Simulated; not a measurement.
# Glassy 43SiO2-23Al2O3-34BaO (mol %) (109 atoms): where an added charge goes, part 2 of 4

Aim: add and remove one electron in glassy 43SiO2-23Al2O3-34BaO (mol %) (109 atoms), with atoms held and relaxed, and read trapping energy and localisation.

Kohn-Sham DFT, r2SCAN, PAW (set soft_1), plane waves.

The cell: 15 Si, 16 Al, 12 Ba and 66 O. The quench rate of 50 K/ps is many orders above laboratory rates. The network of bonds at the start is that of the classical potential that made the cell. Sampling is at Γ alone, for a cell whose shortest periodic width is 12 Å. Spin–orbit coupling is left out.

So far. Step 2 (Single point at the start): The r.m.s. force at the start is 1.3 eV/Å. Step 3 (Relaxation): The relaxation converged after 14 steps, 9.98 eV below its start, with a largest force component of 0.047 eV/Å.

## 4. Single point at the relaxed geometry

One more single point at the end of the walk gives the fuller output and checks the residual forces.

input.yaml

```yaml
crystal:
  lattice:
    - [11.62145, 0.0, 0.0]
    - [0.0, 11.62145, 0.0]
    - [0.0, 0.0, 11.62145]
  atoms:
    - { symbol: Si, position: [0.78578, 0.19724, 0.29264] }
    - { symbol: Si, position: [0.82084, 0.80244, 0.02152] }
    - { symbol: Si, position: [0.22433, 0.08164, 0.07307] }
    - { symbol: Si, position: [0.60146, 0.83533, 0.8795] }
    - { symbol: Si, position: [0.56928, 0.09853, 0.19283] }
    - { symbol: Si, position: [0.4112, 0.20066, 0.36712] }
    [... 97 atom lines left out ...]
    - { symbol: O, position: [0.0802, 0.22177, 0.53892] }
    - { symbol: O, position: [0.98418, 0.45519, 0.90234] }
    - { symbol: O, position: [0.30033, 0.2, 0.09306] }
    - { symbol: O, position: [0.25651, 0.78601, 0.38583] }
    - { symbol: O, position: [0.46664, 0.06613, 0.61831] }
    - { symbol: O, position: [0.19466, 0.35772, 0.89609] }
kpoints:
  mp_grid: { grid: [1, 1, 1] }
hamiltonian:
  xc: r2scan
  pseudopotentials: { kind: paw, paw: { folder: soft_1 } }
scf:
  occupations: { method: fermi_dirac, width: 0.05 }
output:
  forces: true
  stress: true
  populations: true
  dos:
    method: { smearing: { sigma: 0.1 } }
    de: 0.1
    projected: { site_lists: { Al: [Al], Ba: [Ba], O: [O], Si: [Si] } }
  eigenvalues: true
  write_density: true
  write_potential: true
  volumetric_format: npy
  elf: true
```

Run with:

```console
$ dft run input.yaml --threads 4 --pin off --max-ram 15872MiB --backend cpu --events-out ev --progress --plain --runs-dir out
```

Numbers of over 12 decimals in the logs are rounded to 6 here.

Output:

```text
[...]
Crystal: 109 atoms, lattice volume = 1569.571 Å³
Basis set: ecut = 500 eV, 39607 PW (Γ), exchange–correlation on 360×360×360 points (64 copies of the dense FFT grid, shifted against one another)
Bands: 421, of which v1, the nominal top of the filled ones, is band 312 counted from 1 (311 counted from 0)
Symmetry: 1 space group operations
[...]
k-points: 1
[...]
SCF iter   1: F=—  HF=-127541.689360 eV  |F-HF|=—  |Δ(HF+E_count)|=         —  Δρ=7.99e-2  dr2=1.60e2  dr2_τ=1.32e1  ethr=3.10e-3  ⟨swp⟩=8.0  Hψ=2205  notcnv=0  defer=82
[...]
SCF iter  13: F=-127505.213168 eV  HF=-127505.213168 eV  |F-HF|=4.11e-8  |Δ(HF+E_count)|=   9.74e-8  Δρ=2.52e-6  dr2=7.55e-8  dr2_τ=7.98e-9  ethr=1.60e-11  ⟨swp⟩=30.0  Hψ=4967  notcnv=0
SCF 1 converged in 13 iterations: F = -127505.213168 eV  dr2 = 7.55e-8
[...]
SCF converged after 13 iterations
Free energy (F): -127505.213168 eV
[...]
Internal energy: -127505.213168 eV  (E = F + TS)
E sigma→0 (E₀):  -127505.213168 eV
Fermi energy:    7.236421 eV
[...]
--- Forces (eV/Å), atoms counted from 1 ---
  atom   1  Si     0.00662373     0.00203324     0.01596624
  atom   2  Si    -0.01336951    -0.00187787     0.00671842
  atom   3  Si    -0.01003328    -0.02137764    -0.01691051
  atom   4  Si    -0.00341966    -0.01042537     0.01126516
  atom   5  Si    -0.02165183     0.01549083    -0.01425764
  atom   6  Si    -0.00726710     0.02911547     0.02777960
  atom   7  Si    -0.00247122     0.01394163     0.00426708
  atom   8  Si    -0.00160148     0.02488930     0.02352292
  atom   9  Si    -0.01406550     0.02002439    -0.02141755
  atom  10  Si    -0.02994733     0.01815371    -0.00049651
  atom  11  Si     0.02321895    -0.02034518     0.00991687
  atom  12  Si    -0.02699122    -0.01094076    -0.00730108
  atom  13  Si     0.02421853     0.00037298     0.00036565
  atom  14  Si     0.01061681     0.00285919    -0.00990272
[...]
atom 108  O      0.01378453     0.00064072     0.00345836
  atom 109  O      0.03386323    -0.01339280    -0.00825961
  max |Σ_I F_I| component: 8.37e-5 eV/Å
--- Stress (GPa, compression-positive) ---
        0.207430       0.780471       0.956723
        0.780471       0.337871      -0.454848
        0.956729      -0.454830      -1.448867
  P = ⅓ Tr σ = -0.3012 GPa (-3.012 kbar)
--- Band table (eV) ---
[...]
--- Löwdin populations: 109 sites ---
  site symbol       q [e]
     0     Si      2.2991
     1     Si      2.3238
     2     Si      2.3215
[...]
108      O      6.8169
  spilling = 0.012426 (of n_electrons = 624.000000)
```

Wall time 60 s (4 threads of Intel Xeon Platinum 8375C at 2.90GHz (Ice Lake), shared host); peak memory 4.6 GiB.

The run gave:

```
free energy                                      : -127505.2132 eV
free energy per atom                             : -1169.7726 eV/atom
SCF cycles                                       : 13
pressure                                         : -0.3012 GPa
r.m.s. force component                           : 0.01275 eV/Å
longest force                                    : 0.05073 eV/Å
Fermi energy                                     : 7.236 eV
gap (highest filled to lowest empty level) : 4.21 eV
spilling of the projection                       : 0.01243
```

Löwdin charges by element and coordination (they lack the spilled electrons, 0.071 e an atom on average):

```csv
element,coordination,atoms,mean charge (e),spread,least,most
Al,all,16,1.28,0.035,1.23,1.36
Al,4,12,1.28,0.0375,1.23,1.36
Al,5,2,1.32,0.0125,1.30,1.33
Al,6,2,1.29,0,1.29,1.29
Ba,all,12,1.91,0.0252,1.88,1.95
Ba,6,1,1.88,0,1.88,1.88
Ba,7,4,1.92,0.0201,1.88,1.93
Ba,8,2,1.90,0.0131,1.89,1.91
Ba,9,1,1.90,0,1.90,1.90
Ba,10,3,1.93,0.0284,1.89,1.95
Ba,11,1,1.94,0,1.94,1.94
O,all,66,-0.920,0.0842,-1.16,-0.770
O,2,7,-0.835,0.0661,-0.984,-0.770
O,3,23,-0.912,0.0796,-1.04,-0.799
O,4,33,-0.944,0.0798,-1.16,-0.843
O,5,3,-0.925,0.0593,-0.995,-0.850
Si,all,15,1.67,0.0619,1.51,1.75
```

States in the cell by windows of 1 eV, zero at the Fermi level; the larger projections on atomic orbitals stand beside the total:

```csv
from (eV),to (eV),total,O p,Al p
-10,-9,13.7,9.7,0.3
-9,-8,27.5,20.7,0.8
-8,-7,34.5,26.7,1.8
-7,-6,48.2,39.1,2.5
-6,-5,66.8,58.0,2.7
-5,-4,82.3,75.7,1.5
-4,-3,81.8,77.2,0.8
-3,-2,28.8,27.2,0.2
-2,-1,0.3,0.3,0.0
-1,1,0.0,0.0,0.0
1,2,0.1,0.0,0.0
2,3,3.8,0.1,0.1
3,4,28.7,1.6,3.0
4,5,39.9,2.1,4.8
```

Between -26 and -10 eV lie 216 more states.

The levels nearest the highest filled one (over half full), pooled over k-points and spins:

```csv
level less the highest filled one (eV),occupation
-0.536,2
-0.446,2
-0.434,2
-0.345,2
-0.211,2
0,2
4.21,0
4.98,0
5.26,0
5.34,0
5.36,0
5.45,0
```

Electrostatic potential energy in the bc plane at fractional x = 0.020, with atoms of Si and Al and Ba and O within 0.2 Å of it. With pseudopotentials it is smooth inside the atoms' cores, unlike the true potential.

Ten even steps from '0' (-42 eV) to '9' (12 eV), each cell a mean:
```
678999998655689999999989999997678
768999998522354479998767889997699
678999987632353369985211579998666
679999732566788899973000268999887
137999511389999999974101478999973
137999854689999999987655789999973
579999876667899998899888999998655
479999767986788754579999999986232
479999867976887434358999999985343
789999976667898436348999999998645
999999978899999744478998888999888
999999989999999546899874335789999
877899999999998435999740001589998
422478999998889879999740000489987
100158899875567899999863113689985
100158888630003789999987778899985
534578988510001689999999999999987
888899998630003789999999999999999
999999999875457899878899999999999
999999999988889999767889999999999
999999999999999999988899999999999
999999997679999999999999999999999
999999972027999999999999999999998
789999983127999999999999999999766
```
Columns run along b (11.6 Å; values clipped at the 3rd and 97th percentile), rows up along c (11.6 Å). Atoms in or near the plane, at fractional coordinates: Si at (0.52, 0.61), Al at (0.28, 0.66), Al at (0.97, 0.94), Ba at (0.75, 0.44), Ba at (0.37, 0.30), O at (0.01, 0.78), O at (0.24, 0.81), O at (0.28, 0.04).

Valence density in the bc plane at fractional x = 0.020, with atoms of Si and Al and Ba and O within 0.2 Å of it. It is the smooth field of the valence electrons, not physical close to the nuclei.

Values in e/Å³, 13 rows by 16 columns, each cell a mean:
```
0.1 0.2 0.1 0.2 0.7 0.5 0.7 1.3 0.3 0.1 0.2 0.2 0.1 0.2 0.2 0.1
0.4 0.1 0.1 1.1 1.1 0.3 1.1 2.2 0.5 0.4 1.1 1.1 0.3 0.1 0.1 0.3
4.4 0.6 0.3 3.9 3.2 0.3 0.1 0.2 0.1 0.4 1.1 1.1 0.3 0.0 0.1 2.0
1.5 0.3 0.1 0.4 0.4 0.2 0.5 0.3 0.1 0.1 0.2 0.2 0.1 0.2 0.2 0.9
0.2 0.1 0.1 0.2 0.1 0.2 0.7 0.5 0.2 0.3 0.2 0.1 0.2 0.4 0.3 0.3
0.2 0.1 0.2 0.8 0.5 0.1 0.2 0.5 0.5 0.3 0.2 0.2 0.2 0.1 0.2 0.4
0.2 0.2 0.2 0.5 0.3 0.1 0.2 2.1 1.7 0.2 0.3 1.0 1.1 0.5 0.1 0.1
1.1 1.1 0.3 0.1 0.1 0.3 0.4 0.6 0.5 0.1 0.4 1.1 1.1 0.6 0.1 0.4
1.2 1.1 0.4 0.1 0.5 1.1 1.1 0.5 0.1 0.0 0.1 0.3 0.4 0.1 0.1 0.4
0.3 0.2 0.1 0.1 0.4 1.1 1.1 0.5 0.2 0.3 0.1 0.1 0.0 0.0 0.0 0.1
0.0 0.0 0.0 0.0 0.1 0.2 0.2 0.1 0.4 1.2 0.4 0.1 0.0 0.0 0.0 0.0
0.0 0.0 0.1 0.3 1.2 0.5 0.0 0.0 0.1 0.2 0.1 0.0 0.0 0.0 0.0 0.0
0.1 0.2 0.1 0.9 5.2 1.9 0.1 0.1 0.0 0.0 0.0 0.0 0.0 0.1 0.1 0.1
```
Columns run along b (11.6 Å), rows up along c (11.6 Å). Atoms in or near the plane, at fractional coordinates: Si at (0.52, 0.61), Al at (0.28, 0.66), Al at (0.97, 0.94), Ba at (0.75, 0.44), Ba at (0.37, 0.30), O at (0.01, 0.78), O at (0.24, 0.81), O at (0.28, 0.04).

Filled and empty levels are parted by 4.21 eV (at Γ alone); a semilocal functional tends to put such gaps too low. In a disordered cell it changes from sample to sample, and tail or defect levels can set it. Mean Löwdin charges: Al +1.28, Ba +1.91, O -0.92, Si +1.67 e (they miss 1.2 % of the electrons, so they add up to more than the cell's charge).

## 5. An extra electron, atoms held

The electron count changes by one with the atoms held: a vertical process, on a uniform background, with spin and a narrow Fermi–Dirac smearing. Its energy against the neutral cell hangs on the program's zero of potential.

input.yaml

```yaml
crystal:
  lattice:
    - [11.62145, 0.0, 0.0]
    - [0.0, 11.62145, 0.0]
    - [0.0, 0.0, 11.62145]
  atoms:
    [... the 109 atom lines of step 4 ...]
total_charge: -1
kpoints:
  mp_grid: { grid: [1, 1, 1] }
hamiltonian:
  xc: r2scan
  pseudopotentials: { kind: paw, paw: { folder: soft_1 } }
scf:
  occupations: { method: fermi_dirac, width: 0.01 }
  lower_state_search: "off"
output:
  forces: true
  stress: true
  populations: intrinsic
  dos:
    method: { smearing: { sigma: 0.08 } }
    de: 0.1
    projected: { site_lists: { Al: [Al], Ba: [Ba], O: [O], Si: [Si] } }
  eigenvalues: true
  write_density: true
  write_potential: true
  volumetric_format: npy
magnetization:
  spin_polarized: true
  initial_magnetization: 1
```

Output:

```text
[...]
Crystal: 109 atoms, lattice volume = 1569.571 Å³
Basis set: ecut = 500 eV, 39607 PW (Γ), exchange–correlation on 360×360×360 points (64 copies of the dense FFT grid, shifted against one another)
Bands: 422, of which v1, the nominal top of the filled ones, is band 313 counted from 1 (312 counted from 0)
Symmetry: 1 space group operations
[...]
k-points: 1
[...]
Starting moments: Σ|m| = 1 μB on 109 of 109 sites
[...]
SCF iter   1: F=-127428.913969 eV  HF=-127532.580851 eV  |F-HF|=1.04e2  |Δ(HF+E_count)|=         —  Δρ=3.88e-2 (↑3.86e-2 ↓3.88e-2)  dr2=1.64e2  dr2_τ=3.18e0  dr2_m=7.10e-2  M=1.000 μB ∫|m|=1.050 μB  β_m=1.00  ethr=3.10e-3  ⟨swp⟩=8.0  Hψ=4088  notcnv=0  defer=184
[...]
spin=Collinear: Resta preconditioning applied to the charge; magnetization (m = ρ↑ − ρ↓) channel mixes plain (no charge-response kernel on spin).
SCF iter   2: F=-127465.999513 eV  HF=-127510.384844 eV  |F-HF|=4.44e1  |Δ(HF+E_count)|=         —  Δρ=2.37e-2 (↑2.37e-2 ↓2.37e-2)  dr2=7.62e1  dr2_τ=2.89e-1  dr2_m=7.62e-3  M=1.000 μB ∫|m|=1.078 μB  β_m=0.30  ethr=3.10e-3  ⟨swp⟩=3.0  Hψ=1601  notcnv=0  defer=203
[...]
SCF iter   8: F=-127495.896058 eV  HF=-127495.880403 eV  |F-HF|=1.57e-2  |Δ(HF+E_count)|=   2.54e-2  Δρ=5.37e-4 (↑5.37e-4 ↓5.32e-4)  dr2=6.40e-3  dr2_τ=9.60e-5  dr2_m=2.79e-3  M=0.895 μB ∫|m|=0.948 μB  β_m=1.20  ethr=4.23e-6  ⟨swp⟩=4.0  Hψ=1621  notcnv=0  defer=204
[...]
spin-set hold released at iteration 8 (site moments contracting): the magnetisation degrees of freedom join the quasi-Newton model from the next iteration; the mixer history was flushed
SCF iter   9: F=-127495.899891 eV  HF=-127495.898833 eV  |F-HF|=1.06e-3  |Δ(HF+E_count)|=   1.84e-2  Δρ=2.51e-4 (↑2.51e-4 ↓2.37e-4)  dr2=4.31e-3  dr2_τ=3.99e-5  dr2_m=9.04e-5  M=0.930 μB ∫|m|=0.977 μB  β_m=1.20  ethr=1.02e-6  ⟨swp⟩=5.0  Hψ=1913  notcnv=0  defer=204  κ⁻¹=1.0e0(r=1)
SCF iter  10: F=-127495.900339 eV  HF=-127495.899696 eV  |F-HF|=6.43e-4  |Δ(HF+E_count)|=   8.63e-4  Δρ=1.70e-4 (↑1.70e-4 ↓1.70e-4)  dr2=2.64e-3  dr2_τ=1.99e-5  dr2_m=6.71e-6  M=0.945 μB ∫|m|=0.995 μB  β_m=1.20  ethr=6.89e-7  ⟨swp⟩=2.0  Hψ=1191  notcnv=0  defer=204  κ⁻¹=1.1e-1(r=2)
[...]
SCF iter  18: F=-127495.901313 eV  HF=-127495.901313 eV  |F-HF|=4.14e-8  |Δ(HF+E_count)|=   8.09e-9  Δρ=8.21e-7 (↑8.21e-7 ↓7.95e-7)  dr2=6.35e-8  dr2_τ=4.79e-10  dr2_m=1.14e-9  M=0.951 μB ∫|m|=1.004 μB  β_m=1.20  ethr=1.60e-11  ⟨swp⟩=29.0  Hψ=9013  notcnv=0  κ⁻¹=1.7e-5(r=8)
SCF iter  19: F=-127495.901313 eV  HF=-127495.901313 eV  |F-HF|=1.24e-8  |Δ(HF+E_count)|=   9.23e-9  Δρ=4.78e-7 (↑4.78e-7 ↓4.67e-7)  dr2=1.70e-8  dr2_τ=1.69e-10  dr2_m=2.41e-10  M=0.951 μB ∫|m|=1.004 μB  ethr=1.02e-11  ⟨swp⟩=6.0  Hψ=5056  notcnv=0
SCF 1 converged in 19 iterations: F = -127495.901313 eV  dr2 = 1.70e-8
[...]
this state was not tested for a lower state beside it, because the mixer in use, unlike msr1, does not test its closes by its own steps (another_mixer; see scf.mixing.algorithm and scf.lower_state_search)
SCF converged after 19 iterations
Magnetization: 0.9511 μB (312.9756 up, 312.0244 down)
Absolute magnetization: 1.0065 μB (∫|ρ↑−ρ↓|, with the PAW one-centre terms)
[...]
Per-site moments (μB) at R_I (Å): [(0.000485638, 0.660699), (0.000414015, 0.656893), (0.000506251, 0.642247), (0.000750041, 0.661545), (0.000582179, 0.655422), [...]
Free energy (F): -127495.901313 eV
[...]
Internal energy: -127495.899016 eV  (E = F + TS)
E sigma→0 (E₀):  -127495.900165 eV
Entropy (-TS):   -0.002297 eV (-0.021 meV/atom)
Fermi energy:    9.322240 eV
[...]
Σ components = -127495.901313   (vs F -127495.901313, Δ=0.00e0)
--- Forces (eV/Å), atoms counted from 1 ---
  atom   1  Si    -0.01196029     0.04810308     0.04131610
  atom   2  Si    -0.04259396    -0.04504745     0.02896000
  atom   3  Si     0.04668183     0.00948810     0.06497301
  atom   4  Si    -0.03984023    -0.03881549    -0.06785544
[...]
atom 109  O      0.00773676    -0.01501484     0.00853125
  max |Σ_I F_I| component: 1.05e-4 eV/Å
--- Stress (GPa, compression-positive) ---
        0.189916       0.767650       0.918383
        0.767651       0.299455      -0.446630
        0.918391      -0.446613      -1.423333
  P = ⅓ Tr σ = -0.3113 GPa (-3.113 kbar)
--- Band table (eV) ---
[...]
--- intrinsic populations: 109 sites ---
  site symbol       q [e]    m [muB]
     0     Si      2.3239     0.0032
     1     Si      2.3468     0.0026
     2     Si      2.3468     0.0038
[...]
108      O      6.9016     0.0017
  spilling = 0.000000 (of n_electrons = 625.000000)
```

Run time: 2.7 min. Hardware: 4 threads; peak memory 6.6 GiB; 11 min of CPU time.

The program notes that the stability of the SCF solution was not settled.

An extra electron, atoms held: the energy stands 9.31 eV above that of the reference, with a moment of 0.95 μB.

The levels nearest the highest filled one (over half full), pooled over k-points and spins:

```csv
level less the highest filled one (eV),occupation
-4.41,1
-4.20,1
-4.20,1
0,0.976
0.0737,0.024
0.793,0
0.935,0
1.06,0
```

Spin density in the bc plane at fractional x = 0.020, with atoms of Si and Al and Ba and O within 0.2 Å of it.

Ten even steps from '0' (-0.32 × 1e-3 e/Å³) to '9' (5.35 × 1e-3 e/Å³), each cell a mean:
```
110000000000000001111111000011111
111000001111001000111000000001101
111000000121002000000001100011111
000000010001100000000111100111100
210000289301110000000111000111000
630011023100100000000000001111102
100122211000000011110000001112210
011234542100000011111000000011210
111234542111000111111000000001100
111122211111111110000000000001110
001110000011111000000000000011110
000000000011110143000001100011111
000000000011000384000012110011111
000001111000000010011012211011110
001001221014631001122102331011110
011002221048861012222100000112210
000012221033220011111111111122211
000012221001110001000111111222211
111111111100000000000011222222211
111111111100000000000112222222111
111111111000001111111122222222111
111111100000001111122222221122222
210000002320001111122211111112222
210000002520000111111111111112233
```
Columns run along b (11.6 Å), rows up along c (11.6 Å). Atoms in or near the plane, at fractional coordinates: Si at (0.52, 0.61), Al at (0.28, 0.66), Al at (0.97, 0.94), Ba at (0.75, 0.44), Ba at (0.37, 0.30), O at (0.01, 0.78), O at (0.24, 0.81), O at (0.28, 0.04).

(Continued in part 3 of 4.)

[Logs are printed without paths, hosts, clocks, repeated set-up lines and the standing remarks that a program may print on its own settings, such as how far it seeks lower states.]

[Hosts, paths, dates, database ids (printed as entryN), source tags and the programs' standing remarks are cut or masked in the printed files.]
